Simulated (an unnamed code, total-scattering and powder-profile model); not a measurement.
# Reading a pair distribution function

The sample is crystalline CaCr2. Simulated PDF in the usual small-box form: Gaussian pair peaks weighted by bi bj/⟨b⟩² (atomic numbers for X-rays), the baseline −4πρ₀r, resolution damping and a Fourier cut at Qmax. Settings: X-ray weights (bi = Z), Uiso Cr 0.0045, Ca 0.004 Å², Qmax 20 Å⁻¹, Qdamp 0.06 Å⁻¹, Qbroad 0 Å⁻¹, δ₂ 2.5 Å², r up to 20.0 Å.

r in Å, G in Å⁻²: 0.90 -0.6, 1.00 -0.9, 1.10 -0.8, 1.20 -0.8, 1.30 -1.2, 1.40 -1.1, 1.50 -1.0, 1.60 -1.4, 1.70 -1.3, 1.80 -1.1, 1.90 -1.6, 2.00 -1.7, 2.10 -1.2, 2.20 -1.9, 2.30 -2.1, 2.40 0.2, 2.50 2.4, 2.60 2.6, 2.70 2.8, 2.80 3.2, 2.90 3.2, 3.00 3.3, 3.10 2.6, 3.20 -0.3, 3.30 -2.7, 3.40 -2.2, 3.50 -1.3, 3.60 -2.3, 3.70 -2.6, 3.80 -0.3, 3.90 1.9, 4.00 0.2, 4.10 -2.7, 4.20 -1.4, 4.30 2.1, 4.40 1.7, 4.50 -1.7, 4.60 -3.4, 4.70 -3.5, 4.80 -2.0, 4.90 1.8, 5.00 4.3, 5.10 3.6, 5.20 3.6, 5.30 4.6, 5.40 2.8, 5.50 -0.3, 5.60 -1.1, 5.70 -1.2, 5.80 -1.4, 5.90 -0.4, 6.00 -0.4, 6.10 -2.5, 6.20 -4.1, 6.30 -4.3, 6.40 -4.2, 6.50 -2.4, 6.60 0.8, 6.70 3.3, 6.80 4.7, 6.90 3.9, 7.00 -0.5, 7.10 -3.7, 7.20 -1.3, 7.30 3.7, 7.40 5.5, 7.50 3.4, 7.60 -0.4, 7.70 -2.4, 7.80 -1.2, 7.90 0.2, 8.00 0.3, 8.10 1.4, 8.20 2.2, 8.30 -0.8, 8.40 -4.3, 8.50 -3.9, 8.60 -1.8, 8.70 -1.5, 8.80 -2.4, 8.90 -3.2, 9.00 -1.6, 9.10 3.1, 9.20 5.6, 9.30 3.0, 9.40 0.9, 9.50 2.2, 9.60 2.2, 9.70 -0.6, 9.80 -2.2, 9.90 -1.9, 10.00 -0.5, 10.10 1.5, 10.20 2.1, 10.30 0.0, 10.40 -0.7, 10.50 1.2, 10.60 0.6, 10.70 -3.6, 10.80 -5.6, 10.90 -2.3, 11.00 1.9, 11.10 2.6, 11.20 0.6, 11.30 -0.3, 11.40 0.4, 11.50 0.4, 11.60 -0.5, 11.70 0.3, 11.80 2.7

**Question.** Assign the peaks at low r and give the coordination.

| maximum (Å) | G (Å⁻²) | heaviest pairs near it |
| --- | --- | --- |
| 3.01 | 3.4 | Cr–Ca 2.804 to 3.060 Å, 6 per Cr on average |
| 3.50 | -1.3 | Cr–Cr 3.500 Å, 1 per Cr on average |
| 3.91 | 2.0 | Cr–Cr 3.910 Å, 6 per Cr on average |

Weights bi bj/⟨b⟩² an atom pair: Cr–Cr 1.12, Cr–Ca 0.93, Ca–Ca 0.78.

Further pairs under 3.3 Å, not among the heaviest above: Cr–Cr 2.496 Å, 1 per Cr; Cr–Cr 2.560 Å, 3 per Cr; Ca–Ca 2.998 Å, 2 per Ca.

Some elements scatter nearly alike (Cr and Ca), so their split among the neighbours comes from the model, not from G(r).

Below the shortest distance G follows −4πρ₀r with ρ₀ = 0.0611 Å⁻³, a slope of -0.768 Å⁻³. The cut at Qmax adds ripples of period 2π/Qmax = 0.31 Å.

The structure:

Space group P6_3/mmc (no. 194), a = 4.3486 Å, c = 5.9953 Å.

```csv
site,atom,x,y,z
4f,Cr,2/3,1/3,0.0419
2b,Ca,0,0,1/4
```

The structure is made up (other elements in a known structure type) and was relaxed with DFT (PBEsol) in that symmetry; it need not be stable.

Run time: 38 s on 4 threads of Arm Neoverse V2, shared host (unnamed code, cell relaxation, PBEsol, spin-polarised, CaCr2, 6 atoms, k-mesh 7×7×4, cutoff 420 eV).

[Logs are printed without paths, hosts, clocks, repeated set-up lines and the standing remarks that a program may print on its own settings, such as how far it seeks lower states.]

[A formula made up here can match a known compound.]
